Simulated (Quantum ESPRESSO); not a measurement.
**How biaxial strain moves the moments of MnNi3**

Wanted: the trend of the moments of MnNi3 with biaxial strain.

Program: Quantum ESPRESSO 7.5. Level of theory: PBE; plane waves with GBRV 1.5 PBE potentials, no spin-orbit coupling. Results are calculated unless marked as measured.

## (1) The structure

Symmetry: Pm-3m, No. 221, cubic system. The conventional cell has a = 3.590 Å, b = 3.590 Å, c = 3.590 Å, α = 90.00°, β = 90.00°, γ = 90.00°. Nearest to Mn lie 12 Ni at 2.54 Å. Ni has 4 Mn at 2.54 Å and 8 Ni at 2.54 Å nearest. Farther neighbours are not listed.

The lattice constants were typed from memory of published values and not checked against a source.

## (2) Biaxial 0.94, ferro ++++

Lengths in the Cartesian xy plane scale by the factor; z is kept. Atoms keep their fractional places. Seeded atoms are those given a starting moment.

Contents of pw.in:

```
&CONTROL
  calculation = 'scf'
  prefix = 'pwscf'
  outdir = './tmp'
  pseudo_dir = './pseudo'
  disk_io = 'nowf'
  tprnfor = .true.
  tstress = .true.
/
&SYSTEM
  ibrav = 0
  celldm(1) = 8
  nat = 4
  ntyp = 2
  ecutwfc = 40
  ecutrho = 280
  nbnd = 48
  occupations = 'smearing'
  smearing = 'fd'
  degauss = 0.00367493
  nspin = 2
  starting_magnetization(1) = 0.2333
  starting_magnetization(2) = 0.0556
/
&ELECTRONS
  conv_thr = 8d-09
  electron_maxstep = 150
  mixing_beta = 0.3
/
ATOMIC_SPECIES
Mn     54.9380 mn_pbe_v1.5.uspp.F.UPF
Ni     58.6934 ni_pbe_v1.4.uspp.F.UPF
CELL_PARAMETERS alat
   0.7971337225203    0.0000000000000    0.0000000000000
   0.0000000000000    0.7971337225203    0.0000000000000
   0.0000000000000    0.0000000000000    0.8480145984258
ATOMIC_POSITIONS crystal
Mn      0.0000000000    0.0000000000    0.0000000000
Ni      0.0000000000    0.5000000000    0.5000000000
Ni      0.5000000000    0.0000000000    0.5000000000
Ni      0.5000000000    0.5000000000    0.0000000000
K_POINTS automatic
8 8 8 0 0 0
```

Launch:

```
$ OMP_NUM_THREADS=1 mpirun -n 4 pw.x -nk 4 -in pw.in > pw.out
```

Log:

```text
Program PWSCF v.7.5 starts

     Message from routine setup:
     using ibrav=0 with symmetry is DISCOURAGED, use correct ibrav instead

     K-points division:     npool     =       4
     Subspace diagonalization in iterative solution of the eigenvalue problem:

     bravais-lattice index     =            0
     lattice parameter (alat)  =       8.0000  a.u.
     unit-cell volume          =     275.8898 (a.u.)^3
     number of atoms/cell      =            4
     number of atomic types    =            2
     number of electrons       =        69.00
     number of Kohn-Sham states=           48
     kinetic-energy cutoff     =      40.0000  Ry
     charge density cutoff     =     280.0000  Ry
     scf convergence threshold =      8.0E-09
     mixing beta               =       0.3000
     number of iterations used =            8  plain     mixing
     Exchange-correlation=  SLA  PW   PBX  PBC
                           (   1   4   3   4   0   0   0)

     celldm(1)=   8.000000  celldm(2)=   0.000000  celldm(3)=   0.000000
     celldm(4)=   0.000000  celldm(5)=   0.000000  celldm(6)=   0.000000

     crystal axes: (cart. coord. in units of alat)
               a(1) = (   0.797134   0.000000   0.000000 )
               a(2) = (   0.000000   0.797134   0.000000 )
               a(3) = (   0.000000   0.000000   0.848015 )

     reciprocal axes: (cart. coord. in units 2 pi/alat)
               b(1) = (  1.254495  0.000000  0.000000 )
               b(2) = (  0.000000  1.254495  0.000000 )
               b(3) = (  0.000000  0.000000  1.179225 )

     PseudoPot. # 1 for Mn read from file:
     mn_pbe_v1.5.uspp.F.UPF
     Pseudo is Ultrasoft + core correction, Zval = 15.0

     PseudoPot. # 2 for Ni read from file:
     ni_pbe_v1.4.uspp.F.UPF
     Pseudo is Ultrasoft + core correction, Zval = 18.0

     atomic species   valence    mass     pseudopotential
     Mn               15.00    54.93800     Mn( 1.00)
     Ni               18.00    58.69340     Ni( 1.00)

     Starting magnetic structure
     atomic species   magnetization
     Mn              0.233
     Ni              0.056

     16 Sym. Ops., with inversion, found

   Cartesian axes

     site n.     atom                  positions (alat units)
         1        Mn     tau(   1) = (   0.0000000   0.0000000   0.0000000  )
         2        Ni     tau(   2) = (   0.0000000   0.3985669   0.4240073  )
         3        Ni     tau(   3) = (   0.3985669   0.0000000   0.4240073  )
         4        Ni     tau(   4) = (   0.3985669   0.3985669   0.0000000  )

     number of k points=    75  Fermi-Dirac smearing, width (Ry)=  0.0037
                       cart. coord. in units 2pi/alat
        k(    1) = (   0.0000000   0.0000000   0.0000000), wk =   0.0019531
        k(    2) = (   0.0000000   0.0000000   0.1474031), wk =   0.0039062
        k(    3) = (   0.0000000   0.0000000   0.2948062), wk =   0.0039062
        k(    4) = (   0.0000000   0.0000000   0.4422094), wk =   0.0039062
        k(    5) = (   0.0000000   0.0000000  -0.5896125), wk =   0.0019531
        [... 70 further k-points ...]

     Dense  grid:    21749 G-vectors     FFT dimensions: (  36,  36,  40)

     Smooth grid:     9391 G-vectors     FFT dimensions: (  25,  25,  27)

     Check: negative core charge=   -0.000042
     Generating pointlists ...
     new r_m :   0.2325 (alat units)  1.8601 (a.u.) for type    1
     new r_m :   0.2325 (alat units)  1.8601 (a.u.) for type    2

     Initial potential from superposition of free atoms

     starting charge      62.4999, renormalised to      69.0000
     Starting wfcs are   52 randomized atomic wfcs

     Self-consistent Calculation

     iteration #  1     ecut=    40.00 Ry     beta= 0.30
     Davidson diagonalization with overlap
     ethr =  1.00E-02,  avg # of iterations =  3.9

     total energy              =   -1220.77939295 Ry
     estimated scf accuracy    <      86.10253352 Ry

     total magnetization       =     2.10 Bohr mag/cell
     absolute magnetization    =     2.10 Bohr mag/cell

     iteration #  2     ecut=    40.00 Ry     beta= 0.30
     Davidson diagonalization with overlap
     ethr =  1.00E-02,  avg # of iterations =  3.0

     total energy              =   -1237.48757130 Ry
     estimated scf accuracy    <      38.42221902 Ry

     total magnetization       =     0.21 Bohr mag/cell
     absolute magnetization    =     0.27 Bohr mag/cell

     [... further iterations left out ...]

     iteration # 18     ecut=    40.00 Ry     beta= 0.30
     Davidson diagonalization with overlap
     ethr =  6.06E-11,  avg # of iterations =  2.0

     total energy              =   -1241.04776301 Ry
     estimated scf accuracy    <       0.00000004 Ry

     total magnetization       =     4.52 Bohr mag/cell
     absolute magnetization    =     4.89 Bohr mag/cell

     iteration # 19     ecut=    40.00 Ry     beta= 0.30
     Davidson diagonalization with overlap
     ethr =  5.40E-11,  avg # of iterations =  1.7

     Magnetic moment per site  (integrated on atomic sphere of radius R)
     atom   1 (R=0.233)  charge= 13.1399  magn=  2.8692
     atom   2 (R=0.233)  charge= 16.5822  magn=  0.5464
     atom   3 (R=0.233)  charge= 16.5822  magn=  0.5464
     atom   4 (R=0.233)  charge= 16.5875  magn=  0.5623

     End of self-consistent calculation

     Number of k-points >= 100: set verbosity='high' to print the bands.

     the Fermi energy is    19.8954 ev

!    total energy              =   -1241.04776307 Ry
     estimated scf accuracy    <          1.4E-09 Ry
     smearing contrib. (-TS)   =      -0.00252983 Ry
     internal energy E=F+TS    =   -1241.04523324 Ry

     The total energy is F=E-TS. E is the sum of the following terms:
     one-electron contribution =    -630.33508118 Ry
     hartree contribution      =     363.42450803 Ry
     xc contribution           =    -133.59731560 Ry
     ewald contribution        =    -840.53734448 Ry

     total magnetization       =     4.52 Bohr mag/cell
     absolute magnetization    =     4.89 Bohr mag/cell

     convergence has been achieved in  19 iterations

     Forces acting on atoms (cartesian axes, Ry/au):

     atom    1 type  1   force =     0.00000000    0.00000000    0.00000000
     atom    2 type  2   force =     0.00000000    0.00000000    0.00000000
     atom    3 type  2   force =     0.00000000    0.00000000    0.00000000
     atom    4 type  2   force =     0.00000000    0.00000000    0.00000000

     Total force =     0.000000     Total SCF correction =     0.000000

     Computing stress (Cartesian axis) and pressure

          total   stress  (Ry/bohr**3)                   (kbar)     P=      184.26
   0.00149777   0.00000000   0.00000000          220.33        0.00        0.00
   0.00000000   0.00149777   0.00000000            0.00      220.33        0.00
   0.00000000   0.00000000   0.00076216            0.00        0.00      112.12

=------------------------------------------------------------------------------=
   JOB DONE.
=------------------------------------------------------------------------------=
```

Run time: 61 s. Hardware: 4 MPI ranks of Arm Neoverse V1, shared host; peak memory 0.47 GiB; 4.1 min of CPU time.

Spin moment in the atom's sphere by atom:

| atom | spin moment in the atom's sphere (μB) |
| --- | --- |
| Mn1 | 2.87 |
| Ni2 | 0.55 |
| Ni3 | 0.55 |
| Ni4 | 0.56 |

This step gave:

```yaml
smearing_term_ts: 0.03442 eV
pressure: 18.43 GPa
magnetization: 4.519 μB
absolute_magnetization: 4.89 μB
final_state: ferromagnetic
```

## (3) Biaxial 0.94, no spin polarisation

Changes to pw.in since step 2:

```diff
@@ -16,3 +16,3 @@
   ecutrho = 280
-  nbnd = 48
+  nbnd = 44
   occupations = 'smearing'
@@ -20,5 +20,2 @@
   degauss = 0.00367493
-  nspin = 2
-  starting_magnetization(1) = 0.2333
-  starting_magnetization(2) = 0.0556
 /
```

Log:

```text
     [... lines left out ...]
Program PWSCF v.7.5 starts
     [... lines left out ...]
     number of atoms/cell      =            4
     [... lines left out ...]
     number of electrons       =        69.00
     number of Kohn-Sham states=           44
     kinetic-energy cutoff     =      40.0000  Ry
     charge density cutoff     =     280.0000  Ry
     scf convergence threshold =      8.0E-09
     [... lines left out ...]
     16 Sym. Ops., with inversion, found
     [... lines left out ...]
     number of k points=    75  Fermi-Dirac smearing, width (Ry)=  0.0037
     [... lines left out ...]
     iteration # 16     ecut=    40.00 Ry     beta= 0.30
     [... lines left out ...]
     the Fermi energy is    20.0028 ev
!    total energy              =   -1240.98758475 Ry
     estimated scf accuracy    <          1.7E-10 Ry
     smearing contrib. (-TS)   =      -0.00559333 Ry
     [... lines left out ...]
     convergence has been achieved in  16 iterations
     [... lines left out ...]
     Total force =     0.000000     Total SCF correction =     0.000000
     [... lines left out ...]
          total   stress  (Ry/bohr**3)                   (kbar)     P=       86.03
     [... lines left out ...]
```

It took 23 s on 4 MPI ranks; peak memory 0.38 GiB; 93 s of CPU time.

This step gave:

| Item | Value |
| --- | --- |
| smearing term TS | 0.07610 eV |
| pressure | 8.603 GPa |
| final state | non-magnetic (no spin polarisation) |

## (4) Biaxial 1.06, ferro ++++

Changes to pw.in since step 3:

```diff
@@ -16,3 +16,3 @@
   ecutrho = 280
-  nbnd = 44
+  nbnd = 48
   occupations = 'smearing'
@@ -20,2 +20,5 @@
   degauss = 0.00367493
+  nspin = 2
+  starting_magnetization(1) = 0.2333
+  starting_magnetization(2) = 0.0556
 /
@@ -30,4 +33,4 @@
 CELL_PARAMETERS alat
-   0.7971337225203    0.0000000000000    0.0000000000000
-   0.0000000000000    0.7971337225203    0.0000000000000
+   0.8988954743314    0.0000000000000    0.0000000000000
+   0.0000000000000    0.8988954743314    0.0000000000000
    0.0000000000000    0.0000000000000    0.8480145984258
```

Log:

```text
     [... lines left out ...]
Program PWSCF v.7.5 starts
     [... lines left out ...]
     number of atoms/cell      =            4
     [... lines left out ...]
     number of electrons       =        69.00
     number of Kohn-Sham states=           48
     kinetic-energy cutoff     =      40.0000  Ry
     charge density cutoff     =     280.0000  Ry
     scf convergence threshold =      8.0E-09
     [... lines left out ...]
     16 Sym. Ops., with inversion, found
     [... lines left out ...]
     number of k points=    75  Fermi-Dirac smearing, width (Ry)=  0.0037
     [... lines left out ...]
     iteration # 27     ecut=    40.00 Ry     beta= 0.30
     [... lines left out ...]
     Magnetic moment per site  (integrated on atomic sphere of radius R)
     atom   1 (R=0.255)  charge= 13.3790  magn=  3.5301
     atom   2 (R=0.255)  charge= 16.8482  magn=  0.6504
     atom   3 (R=0.255)  charge= 16.8482  magn=  0.6504
     atom   4 (R=0.255)  charge= 16.8397  magn=  0.6221
     [... lines left out ...]
     the Fermi energy is    14.7147 ev
!    total energy              =   -1241.04305647 Ry
     estimated scf accuracy    <          1.8E-09 Ry
     smearing contrib. (-TS)   =      -0.00206883 Ry
     [... lines left out ...]
     total magnetization       =     5.39 Bohr mag/cell
     absolute magnetization    =     5.91 Bohr mag/cell
     convergence has been achieved in  27 iterations
     [... lines left out ...]
     Total force =     0.000000     Total SCF correction =     0.000000
     [... lines left out ...]
          total   stress  (Ry/bohr**3)                   (kbar)     P=     -214.73
     [... lines left out ...]
```

The job ended after 1.8 min (4 MPI ranks; peak memory 0.54 GiB; 7.2 min of CPU time).

This step gave:

```
smearing term TS       : 0.02815 eV
pressure               : -21.47 GPa
magnetization          : 5.388 μB
absolute magnetization : 5.908 μB
final state            : ferromagnetic
largest moment         : 3.530 μB
```

## (5) The series

The runs not shown differ from these in the moved quantity alone.

States, by row:

| biaxial | ferro ++++ | no spin polarisation |
| --- | --- | --- |
| 0.94 | ferromagnetic | non-magnetic |
| 0.955 | ferromagnetic | non-magnetic |
| 0.97 | ferromagnetic | non-magnetic |
| 0.985 | ferromagnetic | non-magnetic |
| 1 | ferromagnetic | non-magnetic |
| 1.015 | ferromagnetic | non-magnetic |
| 1.03 | ferromagnetic | non-magnetic |
| 1.045 | ferromagnetic | non-magnetic |
| 1.06 | ferromagnetic | non-magnetic |

Table of largest site moment, ferro ++++ by biaxial:

| biaxial (factor) | largest site moment, ferro ++++ (μB) |
| --- | --- |
| 0.9400 | 2.87 |
| 0.9550 | 2.97 |
| 0.9700 | 3.06 |
| 0.9850 | 3.17 |
| 1.0000 | 3.26 |
| 1.0150 | 3.34 |
| 1.0300 | 3.41 |
| 1.0450 | 3.47 |
| 1.0600 | 3.53 |

Table of energy less that of the parallel start, no spin polarisation by biaxial:

| biaxial (factor) | energy less that of the parallel start, no spin polarisation (meV a seeded atom) |
| --- | --- |
| 0.9400 | 205 |
| 0.9550 | 225 |
| 0.9700 | 246 |
| 0.9850 | 267 |
| 1.0000 | 288 |
| 1.0150 | 310 |
| 1.0300 | 331 |
| 1.0450 | 353 |
| 1.0600 | 374 |

Energy over the lowest against biaxial; values in meV an atom:

| biaxial (factor) | ferro ++++ | no spin polarisation |
| --- | --- | --- |
| 0.9400 | 87.3 | 292 |
| 0.9550 | 40.9 | 266 |
| 0.9700 | 12.8 | 259 |
| 0.9850 | 0 | 267 |
| 1.0000 | 0.634 | 289 |
| 1.0150 | 12.6 | 322 |
| 1.0300 | 34.5 | 366 |
| 1.0450 | 65.3 | 418 |
| 1.0600 | 103 | 478 |

## (6) What came out

```json
{"moment, parallel start": "2.87 to 3.53 μB", "states met from these starts": "ferromagnetic"}
```

**Reading.** The moment of the parallel start goes from 2.87 μB at 0.94 to 3.53 μB at 1.06. The net moment of the cell goes from 4.52 to 5.39 μB. The radius of the spheres follows the nearest distance, so part of the change of the site moments is the spheres'. Only a parallel start was run beside the spinless one, so opposed or spiral orders, which may lie lower, are not probed.

[Logs and program files are shortened in this print: banners, set-up blocks, solver, clock and traceback lines can be left out without a mark of their own.]

[Logs are printed without paths, hosts, clocks, repeated set-up lines and the standing remarks that a program may print on its own settings, such as how far it seeks lower states.]

[Hosts, paths, dates, database ids (printed as entryN), source tags and the programs' standing remarks are cut or masked in the printed files.]

[Where a cell is said to come from a database of computed structures, the database is the Materials Project.]
